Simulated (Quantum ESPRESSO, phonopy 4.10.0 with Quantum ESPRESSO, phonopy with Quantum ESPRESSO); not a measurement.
# C, 4 layers: zone-centre modes from displaced atoms

Is this structure of C, 4 layers stable at the zone centre?

Calculated with Quantum ESPRESSO 7.5; DFT PBEsol+D3(BJ), plane waves, GBRV ultrasoft pseudopotentials (first level).

Report form: the programs' logs are mostly left out.

**1. The structure**

The cell holds 8 atoms: 8 C. Its edges and angles: a = 2.460 Å, b = 2.460 Å, c = 25.050 Å, α = 90.0°, β = 90.0°, γ = 120.0°. Vacuum lies along c.

**2. Relaxing the cell, Quantum ESPRESSO PBEsol+D3(BJ)**

A level has its own equilibrium cell, which is sought here; levels that aren't relaxed below take the first one's cell. Plane waves with GBRV ultrasoft potentials: the basis doesn't move with the atoms and converges with the cutoff.

Contents of relax.py:

```python
import os
import numpy as np
from ase.io import read, write
from ase.calculators.espresso import Espresso, EspressoProfile
from ase.constraints import FixSymmetry
from ase.optimize import BFGS
from ase.filters import FrechetCellFilter

def calculator(label):
    return Espresso(profile=EspressoProfile(command='mpirun -n 4 pw.x -nk 4', pseudo_dir=os.path.abspath('pseudo')), directory=label,
                    pseudopotentials={'C': 'C.upf'}, kpts=(12, 12, 1),
                    input_data=dict(ecutwfc=61.0, ecutrho=366.0, occupations='smearing', smearing='fd', degauss=0.00735, conv_thr=1e-10,
                                    mixing_beta=0.7, electron_maxstep=200, tprnfor=True, tstress=True, disk_io='none', vdw_corr='dft-d3', dftd3_version=4))

atoms = read('POSCAR')
atoms.set_constraint(FixSymmetry(atoms, symprec=1e-3))
atoms.calc = calculator('relax')
opt = BFGS(FrechetCellFilter(atoms, mask=[1, 1, 0, 0, 0, 1]), trajectory='relax.traj')
if not opt.run(fmax=0.002, steps=80):
    raise RuntimeError('relaxation not converged')
print('cell', atoms.cell.cellpar().round(4), 'volume per atom', round(atoms.get_volume() / len(atoms), 4))
```

Contents of POSCAR:

```
C 
 1.0000000000000000
     1.2300000000000000   -2.1304224933097191    0.0000000000000000
     1.2300000000000000    2.1304224933097191    0.0000000000000000
     0.0000000000000000    0.0000000000000000   25.0500000000000007
 C  
   8
Direct
 -0.0000000000000000  0.0000000000000000  0.2994011976047904
  0.3333333333333333  0.6666666666666666  0.2994011976047904
 -0.0000000000000000  0.0000000000000000  0.4331337325349301
  0.6666666666666667  0.3333333333333334  0.4331337325349301
 -0.0000000000000000  0.0000000000000000  0.5668662674650699
  0.3333333333333333  0.6666666666666666  0.5668662674650699
 -0.0000000000000000  0.0000000000000000  0.7005988023952097
  0.6666666666666667  0.3333333333333334  0.7005988023952097
```

On the command line:

```
$ python relax.py
```

Elapsed: 6.8 min, on 4 MPI ranks of Arm Neoverse V1, shared host.

Relaxation path:

```
step  energy less that of the first step (eV)  largest force (eV/Å)  volume (Å³)
   1                                   0.0000                0.0154       131.28
   2                                   0.0000                0.0100       131.27
   3                                  -0.0001                0.0153       131.20
   4                                  -0.0001                0.0131       131.18
   5                                  -0.0001                0.0049       131.16
   6                                  -0.0001                0.0052       131.16
   7                                  -0.0001                0.0100       131.16
   8                                  -0.0001                0.0153       131.16
   9                                  -0.0001                0.0233       131.17
  10                                  -0.0002                0.0294       131.17
  11                                  -0.0003                0.0266       131.17
  12                                  -0.0003                0.0130       131.17
  13                                  -0.0003                0.0049       131.17
  14                                  -0.0003                0.0041       131.17
  15                                  -0.0003                0.0046       131.17
  16                                  -0.0003                0.0058       131.17
  17                                  -0.0003                0.0097       131.17
  18                                  -0.0003                0.0136       131.16
  19                                  -0.0004                0.0136       131.16
  20                                  -0.0004                0.0078       131.17
  21                                  -0.0004                0.0017       131.17
```

```
cell as run  before  after  change
      a (Å)   2.460  2.459  -0.0 %
      b (Å)   2.460  2.459  -0.0 %
```

The atoms that moved most (Å, along periodic axes as changes of fractional coordinates times the final cell, across vacuum about the mean position):

```
atom     dx     dy      dz  length
  C7  0.000  0.000  -0.040   0.040
  C1  0.000  0.000   0.040   0.040
  C8  0.000  0.000  -0.039   0.039
  C2  0.000  0.000   0.039   0.039
  C6  0.000  0.000  -0.013   0.013
  C4  0.000  0.000   0.013   0.013
  C3  0.000  0.000   0.013   0.013
  C5  0.000  0.000  -0.013   0.013
```

The relaxed structure:

```cif
data_structure
_symmetry_space_group_name_H-M 'P 1'
_symmetry_Int_Tables_number 1
_cell_length_a 2.4589
_cell_length_b 2.4589
_cell_length_c 25.0500
_cell_angle_alpha 90.000
_cell_angle_beta 90.000
_cell_angle_gamma 120.000
_cell_volume 131.17
loop_
_atom_site_label
_atom_site_type_symbol
_atom_site_fract_x
_atom_site_fract_y
_atom_site_fract_z
_atom_site_occupancy
C1 C 0.00000 0.00000 0.30101 1
C2 C 0.33333 0.66667 0.30097 1
C3 C 0.00000 0.00000 0.43365 1
C4 C 0.66667 0.33333 0.43366 1
C5 C 0.00000 0.00000 0.56635 1
C6 C 0.33333 0.66667 0.56634 1
C7 C 0.00000 0.00000 0.69899 1
C8 C 0.66667 0.33333 0.69903 1
```

Numbers from this step:

```
area per atom : 0.655 Å²
```

The cutoff is raised for this step, since the stress converges more slowly than the forces and a low one would shrink the cell.

**3. Displaced cells, Quantum ESPRESSO PBEsol+D3(BJ) (own cell)**

At the zone centre all cells move alike, so single atoms of the unit cell are moved, by 0.02 Å along the few directions that symmetry leaves unlike.

Contents of forces.py:

```python
import os
import numpy as np
from ase.io import read, write
from ase.calculators.espresso import Espresso, EspressoProfile
from glob import glob

def calculator(label):
    return Espresso(profile=EspressoProfile(command='mpirun -n 4 pw.x -nk 4', pseudo_dir=os.path.abspath('pseudo')), directory=label,
                    pseudopotentials={'C': 'C.upf'}, kpts=(12, 12, 1),
                    input_data=dict(ecutwfc=45.0, ecutrho=270.0, occupations='smearing', smearing='fd', degauss=0.00735, conv_thr=1e-10,
                                    mixing_beta=0.7, electron_maxstep=200, tprnfor=True, tstress=False, disk_io='none', vdw_corr='dft-d3', dftd3_version=4))

forces = []
for name in sorted(glob('POSCAR-*')):
    atoms = read(name, format='vasp')
    atoms.calc = calculator(name.replace('POSCAR', 'disp'))
    forces.append(atoms.get_forces())
    print(name, 'energy', round(atoms.get_potential_energy(), 6), 'eV  largest force', round(float(abs(forces[-1]).max()), 5), 'eV/A', flush=True)
np.save('forces.npy', np.array(forces))
```

Contents of POSCAR:

```
C 
 1.0000000000000000
     1.2294597886078773   -2.1294868197317358    0.0000000000000000
     1.2294597886078773    2.1294868197317358    0.0000000000000000
     0.0000000000000000    0.0000000000000000   25.0500000000000007
 C  
   8
Direct
 -0.0000000000000000  0.0000000000000000  0.3010072000000000
  0.3333333333333333  0.6666666666666666  0.3009749000000000
 -0.0000000000000000  0.0000000000000000  0.4336512000000001
  0.6666666666666666  0.3333333333333334  0.4336621000000000
 -0.0000000000000000  0.0000000000000000  0.5663488000000000
  0.3333333333333333  0.6666666666666666  0.5663378999999999
 -0.0000000000000000  0.0000000000000000  0.6989928000000000
  0.6666666666666666  0.3333333333333334  0.6990251000000001
```

Contents of displace.py:

```python
import phonopy
from phonopy.interface.calculator import read_crystal_structure, write_supercells_with_displacements

cell, info = read_crystal_structure('POSCAR', interface_mode='vasp')
ph = phonopy.Phonopy(cell, supercell_matrix=[1, 1, 1], primitive_matrix='P')
ph.generate_displacements(distance=0.02, is_diagonal=False)
write_supercells_with_displacements('vasp', ph.supercell, ph.supercells_with_displacements)
ph.save('phonopy_disp.yaml')
print(len(ph.supercells_with_displacements), 'displaced supercells of', len(ph.supercell), 'atoms')
```

On the command line:

```
$ python displace.py
$ python forces.py
```

Run time: 3.5 min. Hardware: 4 MPI ranks; 14 min of CPU time.

The largest force components lie between 0.34 and 0.96 eV/Å. The forces are taken at 45 Ry, well under the cutoff of the relaxation, so they carry a larger basis error.

**4. From forces to phonons, Quantum ESPRESSO PBEsol+D3(BJ) (own cell)**

Forces over shifts give the constants, symmetry fills in the rest, and the drift of the forces is removed so that the acoustic modes vanish at Γ.

Contents of phonons.py:

```python
import numpy as np
import phonopy

ph = phonopy.load('phonopy_disp.yaml', produce_fc=False, is_nac=False)
f = np.load('forces.npy')
ph.forces = f - f.mean(axis=1, keepdims=True)
ph.produce_force_constants()
ph.symmetrize_force_constants()
ph.run_qpoints([[0, 0, 0]])
print('THz', np.round(ph.qpoints.frequencies[0], 3))
ph.set_irreps([0, 0, 0], degeneracy_tolerance=0.05)
ph.show_irreps()
```

On the command line:

```
$ python phonons.py
```

Numbers from this step:

```yaml
highest_optical_zone_centre_mode_no_lo_to_term: 1572 cm⁻¹
lowest_optical_zone_centre_mode: 13.95 cm⁻¹
```

No LO-TO term; unit eigenvectors of the mass-weighted matrix. Modes at Γ:

```
mode  frequency (cm⁻¹)
   1               0.0
   2               0.0
   3               0.0
   4              13.9
   5              13.9
   6              26.2
   7              26.2
   8              34.9
   9              34.9
  10              46.2
  11              85.7
  12             110.2
  13             869.4
  14             872.1
  15             875.4
  16             875.6
  17            1557.2
  18            1557.2
  19            1557.2
  20            1557.2
  21            1570.3
  22            1570.3
  23            1571.5
  24            1571.5
```

Displacements in mode 5 (13.9 cm⁻¹), the largest set to 1:
```
C1   1.00 -0.47  0.00
C2   1.00 -0.47  0.00
C3   0.42 -0.20  0.00
C4   0.42 -0.20  0.00
C5  -0.42  0.20  0.00
C6  -0.42  0.20  0.00
C7  -1.00  0.47  0.00
C8  -1.00  0.47  0.00
```

Displacements in mode 7 (26.2 cm⁻¹), the largest set to 1:
```
C1  -1.00  0.16  0.00
C2  -1.00  0.16  0.00
C3   1.00 -0.16  0.00
C4   1.00 -0.16  0.00
C5   1.00 -0.16  0.00
C6   1.00 -0.16  0.00
C7  -1.00  0.16  0.00
C8  -1.00  0.16  0.00
```

The lowest optical mode at Γ lies at 14 cm⁻¹. The 9 lowest optical modes, in which whole layers slide or breathe, lie at 14, 26, 35, 46, 86 and 110 cm⁻¹.

**5. Relaxing the cell, Quantum ESPRESSO PBEsol+D2**

The potential files stay those of the level before.

This step: DFT PBEsol+D2, plane waves, GBRV ultrasoft pseudopotentials (Quantum ESPRESSO 7.5).

relax.py, as its differences from that of step 2:

```diff
@@ -12,3 +12,3 @@
                     input_data=dict(ecutwfc=61.0, ecutrho=366.0, occupations='smearing', smearing='fd', degauss=0.00735, conv_thr=1e-10,
-                                    mixing_beta=0.7, electron_maxstep=200, tprnfor=True, tstress=True, disk_io='none', vdw_corr='dft-d3', dftd3_version=4))
+                                    mixing_beta=0.7, electron_maxstep=200, tprnfor=True, tstress=True, disk_io='none', vdw_corr='grimme-d2'))
```

POSCAR is that of step 3.

On the command line:

```
$ python relax.py
```

The job ended after 5.7 min (4 MPI ranks).

The steps of the relaxation:

```
step  energy less that of the first step (eV)  largest force (eV/Å)  volume (Å³)
   1                                   0.0000                0.0560       131.17
   2                                  -0.0002                0.0548       131.14
   3                                  -0.0035                0.0705       130.54
   4                                  -0.0041                0.0655       130.49
   5                                  -0.0128                0.1178       129.99
   6                                  -0.0208                0.1727       129.83
   7                                  -0.0299                0.1701       130.11
   8                                  -0.0363                0.1041       130.72
   9                                  -0.0375                0.0676       130.95
  10                                  -0.0378                0.0537       130.97
  11                                  -0.0384                0.0777       130.93
  12                                  -0.0392                0.0996       130.88
  13                                  -0.0416                0.1715       130.78
  14                                  -0.0458                0.2423       130.66
  15                                  -0.0499                0.2233       130.62
  16                                  -0.0533                0.0999       130.73
  17                                  -0.0543                0.0059       130.85
  18                                  -0.0543                0.0010       130.85
```

```
cell as run  before  after  change
      a (Å)   2.459  2.456  -0.1 %
      b (Å)   2.459  2.456  -0.1 %
```

The atoms that moved most (Å, along periodic axes as changes of fractional coordinates times the final cell, across vacuum about the mean position):

```
atom     dx     dy      dz  length
  C1  0.000  0.000   0.395   0.395
  C7  0.000  0.000  -0.395   0.395
  C2  0.000  0.000   0.395   0.395
  C8  0.000  0.000  -0.395   0.395
  C6  0.000  0.000  -0.132   0.132
  C4  0.000  0.000   0.132   0.132
  C5  0.000  0.000  -0.132   0.132
  C3  0.000  0.000   0.132   0.132
```

Final coordinates:

```
CELL_PARAMETERS angstrom
1.22799 -2.12694 0.00000
1.22799 2.12694 0.00000
0.00000 0.00000 25.05000
ATOMIC_POSITIONS crystal
C 0.00000 0.00000 0.31678
C 0.33333 0.66667 0.31674
C 0.00000 0.00000 0.43891
C 0.66667 0.33333 0.43892
C 0.00000 0.00000 0.56109
C 0.33333 0.66667 0.56108
C 0.00000 0.00000 0.68322
C 0.66667 0.33333 0.68326
```

Numbers from this step:

```
area per atom : 0.653 Å²
```

The cutoff is raised for this step, since the stress converges more slowly than the forces and a low one would shrink the cell.

(Part 1 of 2 ends here.)

[Host names and launcher messages were left out of these logs when they were recorded.]

[Logs are printed without paths, hosts, clocks, repeated set-up lines and the standing remarks that a program may print on its own settings, such as how far it seeks lower states.]

[Hosts, paths, dates, database ids (printed as entryN), source tags and the programs' standing remarks are cut or masked in the printed files.]
